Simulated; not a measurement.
## SnGe (model cell, started as rocksalt type): phonons and vibrational spectra

It takes space group Fm-3m (No. 225, cubic). Conventional cell: a = 5.704 Å, b = 5.704 Å, c = 5.704 Å, α = 90.00°, β = 90.00°, γ = 90.00°. Nearest to Sn lie 6 Ge at 2.85 Å. Nearest to Ge lie 6 Sn at 2.85 Å. Farther neighbours are not listed.

- method: DFT PBEsol, scalar-relativistic, plane waves, PAW
- program: unnamed code
- settings of one run: cutoff 420 eV, 12×12×12 k-mesh, 4×4×4 q-mesh, Methfessel-Paxton occupations, smearing width 0.15 eV
- cost: 5 runs, 11 min in all on 4 threads of Arm Neoverse N1, shared host (the runs of this entry)
- notes: The structure was built from a prototype and need not be the compound’s stable phase. The program’s warnings: vibrations at or below zero. With no gap, or one that is small against the smearing, the frequencies hang on the k mesh and the smearing, most of all near Kohn anomalies. Spin-orbit coupling is left out, which can matter for the heavy elements here. The starting cell was built on a prototype and not taken from a measurement, so the phase need not exist. These are harmonic frequencies at zero temperature: anharmonic shifts, linewidths and thermal expansion are left out.
- space group after relaxation (within 0.01 Å): Fm-3m
- volume per atom: 23.2 Å³
- electronic character: no gap on this mesh
- highest optical mode at the zone centre (no LO-TO term): 138 cm⁻¹
- lowest optical zone-centre mode: 138 cm⁻¹
- lowest mode on the q mesh (acoustic modes at Γ apart): -11.0 cm⁻¹
- highest frequency on the path or at a solved wavevector: 159 cm⁻¹
- imaginary modes on the 4×4×4 q mesh: yes

Modes are clearly imaginary (beyond 10i cm⁻¹) at 1 of the 8 irreducible wavevectors, most at q = (0, -0.5, -0.5) (11.0i cm⁻¹), so this structure is not a minimum of the energy. The optical modes at Γ form one degenerate level at 138 cm⁻¹.

[Hosts, paths, dates, database ids (printed as entryN), source tags and the programs' standing remarks are cut or masked in the printed files.]
